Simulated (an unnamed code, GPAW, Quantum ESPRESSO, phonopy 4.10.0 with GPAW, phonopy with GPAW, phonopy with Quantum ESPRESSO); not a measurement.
# RbSbSe3 (Pm-3m): frozen phonons in the unit cell, part 2 of 2

Aim: the zone-centre modes of RbSbSe3 (Pm-3m) from the forces on displaced atoms, in more than one program.

Quantum ESPRESSO 7.5; DFT PBE, scalar-relativistic, plane waves, PseudoDojo norm-conserving pseudopotentials (first level; the others are named where they enter).

So far. Step 5 (Force constants by phonopy, Quantum ESPRESSO PBE (own …): The lowest optical mode at Γ is imaginary, 69i cm⁻¹. Step 6 (Forces on displaced atoms, GPAW PBE): The largest force components lie between 0.012 and 0.022 eV/Å.

The structure was built from a prototype and need not be the compound's stable phase.

### 7. From forces to phonons, GPAW PBE

Level of this step: DFT PBE, scalar-relativistic, plane waves, GPAW PAW setups (phonopy 4.10.0 with GPAW).

The input, phonons.py:

```python
import numpy as np
import phonopy

ph = phonopy.load('phonopy_disp.yaml', produce_fc=False, is_nac=False)
f = np.load('forces.npy')
ph.forces = f - f.mean(axis=1, keepdims=True)
ph.produce_force_constants()
ph.symmetrize_force_constants()
ph.run_qpoints([[0, 0, 0]])
print('THz', np.round(ph.qpoints.frequencies[0], 3))
ph.set_irreps([0, 0, 0], degeneracy_tolerance=0.05)
ph.show_irreps()
```

Command:

```bash
> python phonons.py
```

Log:

```text
THz [-2.089 -2.089 -2.089 -0.935 -0.935 -0.935 -0.    -0.    -0.     1.541
  1.541  1.541  1.815  1.815  1.815]

-------------------------------
  Irreducible representations
-------------------------------
q-point: [0. 0. 0.]
Point group: m-3m
Point group at q-point: m-3m

Original rotation matrices:

     1         2         3         4         5         6
 --------  --------  --------  --------  --------  --------
  1  0  0  -1  0  0   0 -1  0   0  1  0  -1  0  0   1  0  0
  0  1  0   0 -1  0   1  0  0  -1  0  0   0 -1  0   0  1  0
  0  0  1   0  0 -1   0  0  1   0  0 -1   0  0  1   0  0 -1

     7         8         9        10        11        12
 --------  --------  --------  --------  --------  --------
  0  1  0   0 -1  0   1  0  0  -1  0  0   0 -1  0   0  1  0
 -1  0  0   1  0  0   0 -1  0   0  1  0  -1  0  0   1  0  0
  0  0  1   0  0 -1   0  0 -1   0  0  1   0  0 -1   0  0  1

    13        14        15        16        17        18
 --------  --------  --------  --------  --------  --------
 -1  0  0   1  0  0   0  1  0   0 -1  0   0  0  1   0  0 -1
  0  1  0   0 -1  0   1  0  0  -1  0  0   1  0  0  -1  0  0
  0  0 -1   0  0  1   0  0 -1   0  0  1   0  1  0   0 -1  0

    19        20        21        22        23        24
 --------  --------  --------  --------  --------  --------
  0  0  1   0  0 -1   0  0  1   0  0 -1   0  0  1   0  0 -1
  0 -1  0   0  1  0  -1  0  0   1  0  0   0  1  0   0 -1  0
  1  0  0  -1  0  0   0 -1  0   0  1  0  -1  0  0   1  0  0

    25        26        27        28        29        30
 --------  --------  --------  --------  --------  --------
  0  0 -1   0  0  1   0  0 -1   0  0  1   0  0 -1   0  0  1
  1  0  0  -1  0  0   0 -1  0   0  1  0  -1  0  0   1  0  0
  0 -1  0   0  1  0  -1  0  0   1  0  0   0  1  0   0 -1  0

    31        32        33        34        35        36
 --------  --------  --------  --------  --------  --------
  0  0 -1   0  0  1   0  1  0   0 -1  0   1  0  0  -1  0  0
[...]
37        38        39        40        41        42
 --------  --------  --------  --------  --------  --------
[...]
43        44        45        46        47        48
 --------  --------  --------  --------  --------  --------
[...]
Transformation matrix:

 1.000  0.000  0.000
 0.000  1.000  0.000
 0.000  0.000  1.000

Rotation matrices after transformation matrix:

     E         i        C4        S4       C4^2       sgh
 --------  --------  --------  --------  --------  --------
[...]
C4        S4       C4^2       sgh       C2        sgd
 --------  --------  --------  --------  --------  --------
[...]
C4^2       sgh       C2        sgd       C3        S6
 --------  --------  --------  --------  --------  --------
[...]
C2        sgd       C3        S6        C4        S4
 --------  --------  --------  --------  --------  --------
[...]
C3        S6        C2        sgd       C3        S6
 --------  --------  --------  --------  --------  --------
[...]
C4        S4        C3        S6        C4        S4
 --------  --------  --------  --------  --------  --------
[...]
0  1  0   0 -1  0   0  0  1   0  0 -1   0  0  1   0  0 -1
  1  0  0  -1  0  0   1  0  0  -1  0  0   0 -1  0   0  1  0

    C3        S6        C2        sgd       C3        S6
 --------  --------  --------  --------  --------  --------
  0 -1  0   0  1  0  -1  0  0   1  0  0   0 -1  0   0  1  0
  0  0  1   0  0 -1   0  0  1   0  0 -1   0  0 -1   0  0  1
 -1  0  0   1  0  0   0  1  0   0 -1  0   1  0  0  -1  0  0

    C2        sgd       C3        S6        C4        S4
 --------  --------  --------  --------  --------  --------
 -1  0  0   1  0  0   0  1  0   0 -1  0   1  0  0  -1  0  0
  0  0 -1   0  0  1   0  0 -1   0  0  1   0  0 -1   0  0  1
  0 -1  0   0  1  0  -1  0  0   1  0  0   0  1  0   0 -1  0

Character table:

  1 (  -2.089): T1u
    ( 3,   0.0) ( 3, 180.0) ( 1,   0.0) ( 1, 180.0) ( 1, 180.0) ( 1,   0.0)
    ( 1,   0.0) ( 1, 180.0) ( 1, 180.0) ( 1,   0.0) ( 1, 180.0) ( 1,   0.0)
    ( 1, 180.0) ( 1,   0.0) ( 1, 180.0) ( 1,   0.0) ( 0,   0.0) ( 0,   0.0)
    ( 1, 180.0) ( 1,   0.0) ( 0,   0.0) ( 0,   0.0) ( 1,   0.0) ( 1, 180.0)
    ( 0,   0.0) ( 0,   0.0) ( 1, 180.0) ( 1,   0.0) ( 0,   0.0) ( 0,   0.0)
    ( 1,   0.0) ( 1, 180.0) ( 0,   0.0) ( 0,   0.0) ( 1,   0.0) ( 1, 180.0)
    ( 0,   0.0) ( 0,   0.0) ( 1, 180.0) ( 1,   0.0) ( 0,   0.0) ( 0,   0.0)
    ( 1, 180.0) ( 1,   0.0) ( 0,   0.0) ( 0,   0.0) ( 1,   0.0) ( 1, 180.0)

  4 (  -0.935): T2u
    ( 3,   0.0) ( 3, 180.0) ( 1, 180.0) ( 1,   0.0) ( 1, 180.0) ( 1,   0.0)
    ( 1, 180.0) ( 1,   0.0) ( 1, 180.0) ( 1,   0.0) ( 1,   0.0) ( 1, 180.0)
    ( 1, 180.0) ( 1,   0.0) ( 1,   0.0) ( 1, 180.0) ( 0,   0.0) ( 0,   0.0)
    ( 1,   0.0) ( 1, 180.0) ( 0,   0.0) ( 0,   0.0) ( 1, 180.0) ( 1,   0.0)
    ( 0,   0.0) ( 0,   0.0) ( 1,   0.0) ( 1, 180.0) ( 0,   0.0) ( 0,   0.0)
    ( 1, 180.0) ( 1,   0.0) ( 0,   0.0) ( 0,   0.0) ( 1, 180.0) ( 1,   0.0)
    ( 0,   0.0) ( 0,   0.0) ( 1,   0.0) ( 1, 180.0) ( 0,   0.0) ( 0,   0.0)
    ( 1,   0.0) ( 1, 180.0) ( 0,   0.0) ( 0,   0.0) ( 1, 180.0) ( 1,   0.0)

  7 (  -0.000): T1u
[...]
10 (   1.541): T1u
[...]
13 (   1.815): T1u
    ( 3,   0.0) ( 3, 180.0) ( 1,   0.0) ( 1, 180.0) ( 1, 180.0) ( 1,   0.0)
    ( 1,   0.0) ( 1, 180.0) ( 1, 180.0) ( 1,   0.0) ( 1, 180.0) ( 1,   0.0)
    ( 1, 180.0) ( 1,   0.0) ( 1, 180.0) ( 1,   0.0) ( 0,   0.0) ( 0,   0.0)
    ( 1, 180.0) ( 1,   0.0) ( 0,   0.0) ( 0,   0.0) ( 1,   0.0) ( 1, 180.0)
    ( 0,   0.0) ( 0,   0.0) ( 1, 180.0) ( 1,   0.0) ( 0,   0.0) ( 0,   0.0)
    ( 1,   0.0) ( 1, 180.0) ( 0,   0.0) ( 0,   0.0) ( 1,   0.0) ( 1, 180.0)
    ( 0,   0.0) ( 0,   0.0) ( 1, 180.0) ( 1,   0.0) ( 0,   0.0) ( 0,   0.0)
    ( 1, 180.0) ( 1,   0.0) ( 0,   0.0) ( 0,   0.0) ( 1,   0.0) ( 1, 180.0)
```

Worked out from the results:

```
highest optical zone-centre mode (no LO-TO term) : 60.55 cm⁻¹
lowest optical zone-centre mode                  : -69.7 cm⁻¹
```

No LO-TO term; unit eigenvectors of the mass-weighted matrix. Modes at Γ, with each element's share of the kinetic energy (negative means imaginary):

```
mode  frequency (cm⁻¹)  symmetry  Rb %  Sb %  Se %
   1             -69.7       T1u     0    60    39
   2             -69.7       T1u     0    60    39
   3             -69.7       T1u     0    60    39
   4             -31.2       T2u     0     0   100
   5             -31.2       T2u     0     0   100
   6             -31.2       T2u     0     0   100
   7               0.0       T1u    19    27    53
   8               0.0       T1u    19    27    53
   9               0.0       T1u    19    27    53
  10              51.4       T1u    74     1    25
  11              51.4       T1u    74     1    25
  12              51.4       T1u    74     1    25
  13              60.5       T1u     6    11    83
  14              60.5       T1u     6    11    83
  15              60.5       T1u     6    11    83
```

Displacements in mode 3 (-69.7 cm⁻¹), the largest set to 1:
```
Rb1  0.00 -0.11  0.11
Sb2  0.00  1.00 -0.97
Se3  0.00 -0.71  0.00
Se4  0.00  0.00  0.69
Se5  0.00 -0.71  0.69
```

Displacements in mode 13 (60.5 cm⁻¹), the largest set to 1:
```
Rb1  0.00  0.13  0.29
Sb2  0.00 -0.15 -0.34
Se3  0.00 -0.17  1.00
Se4  0.00  0.42 -0.40
Se5  0.00 -0.17 -0.40
```

The highest optical mode goes from 71 cm⁻¹ in the first level to 61 cm⁻¹ in the same cell.

### 8. The two compared: Quantum ESPRESSO PBE PseudoDojo 78 (own cell) and GPAW PBE 500

Both runs label their modes, so like is set beside like.

Worked out from the results:

```
root-mean-square difference : 5.24 cm⁻¹
largest difference          : 10.41 cm⁻¹
```

Optical modes, paired by symmetry label. Frequencies side by side, by row:

```
q (reciprocal lattice)  mode  Quantum ESPRESSO PBE PseudoDojo 78 (own cell) (cm⁻¹)  GPAW PBE 500 (cm⁻¹)
                 0 0 0     1                                                -68.75                -69.7
                 0 0 0     2                                                -68.75                -69.7
                 0 0 0     3                                                -68.75                -69.7
                 0 0 0     4                                                -31.24                -31.2
                 0 0 0     5                                                -31.24                -31.2
                 0 0 0     6                                                -31.24                -31.2
                 0 0 0    10                                                 52.06                 51.4
                 0 0 0    11                                                 52.06                 51.4
                 0 0 0    12                                                 52.06                 51.4
                 0 0 0    13                                                 70.96                60.55
                 0 0 0    14                                                 70.96                60.55
                 0 0 0    15                                                 70.96                60.55
```

The largest difference on the solved modes is 10.4 cm⁻¹, 15 % of the first level's highest frequency, on a mode that goes from 71 to 61 cm⁻¹.

### 9. All levels side by side

Results are set side by side.

Optical modes at the zone centre, no LO-TO term. Levels:

```
                                        level  volume (Å³/atom)  highest (cm⁻¹)  median (cm⁻¹)  lowest optical (cm⁻¹)  imaginary modes
Quantum ESPRESSO PBE PseudoDojo 78 (own cell)             32.63              71           10.4                  -68.8                6
                                 GPAW PBE 500             32.63            60.5           10.1                  -69.7                6
```

The highest mode spans 60.5 to 71.0 cm⁻¹ over the rows.

### 10. Summary of results

```yaml
space_group_after_relaxation: Pm-3m
highest_and_lowest_optical_mode_quantum_espresso_pbe_pseudodojo_78_own_cell: 71 and -69 cm⁻¹
highest_and_lowest_optical_mode_gpaw_pbe_500: 60 and -70 cm⁻¹
highest_optical_zone_centre_mode_no_lo_to_term_first_level: 71.0 cm⁻¹
```

**Reading.** With Quantum ESPRESSO PBE the optical modes of RbSbSe3 at the zone centre run from 69i to 71 cm⁻¹, so the structure is a saddle point at this level. In the first level's cell, GPAW PBE 500 misses Quantum ESPRESSO PBE PseudoDojo 78 by 7.4 % of its highest frequency (root mean square). Imaginary modes count as negative numbers here; near zero a small change of the force constants moves a frequency far, so these shares overstate differences in soft modes and another measure could rank the levels otherwise. Every level has imaginary modes at the zone centre, so this structure is a saddle point. These are harmonic frequencies at zero temperature: anharmonic shifts and linewidths and thermal expansion are left out. Spin-orbit coupling is left out, which can matter for the heavy elements here. The functional closes or nearly closes the gap here, so the crystal was run with smearing as for a metal, whatever it is in nature. The structure is a hypothetical one, built on a prototype. The electrons are smeared by 0.1 eV in the forces, which acts like an electron temperature; in a metal or semimetal, modes can move by several per cent with it and with the k mesh.

Measured cost of this study's runs, whether or not they are used above (PBE, RbSbSe3, 5 atoms), on shared hosts:

| program | run | k-mesh | cutoff | supercell | hardware | wall time |
| --- | --- | --- | --- | --- | --- | --- |
| unnamed code | SCF | 4×4×4 | 420 eV | – | 4 threads of Arm Neoverse V2 | 1.4 s |

[Host names and launcher messages were left out of these logs when they were recorded.]

[Logs are printed without paths, hosts, clocks, repeated set-up lines and the standing remarks that a program may print on its own settings, such as how far it seeks lower states.]

[Hosts, paths, dates, database ids (printed as entryN), source tags and the programs' standing remarks are cut or masked in the printed files.]
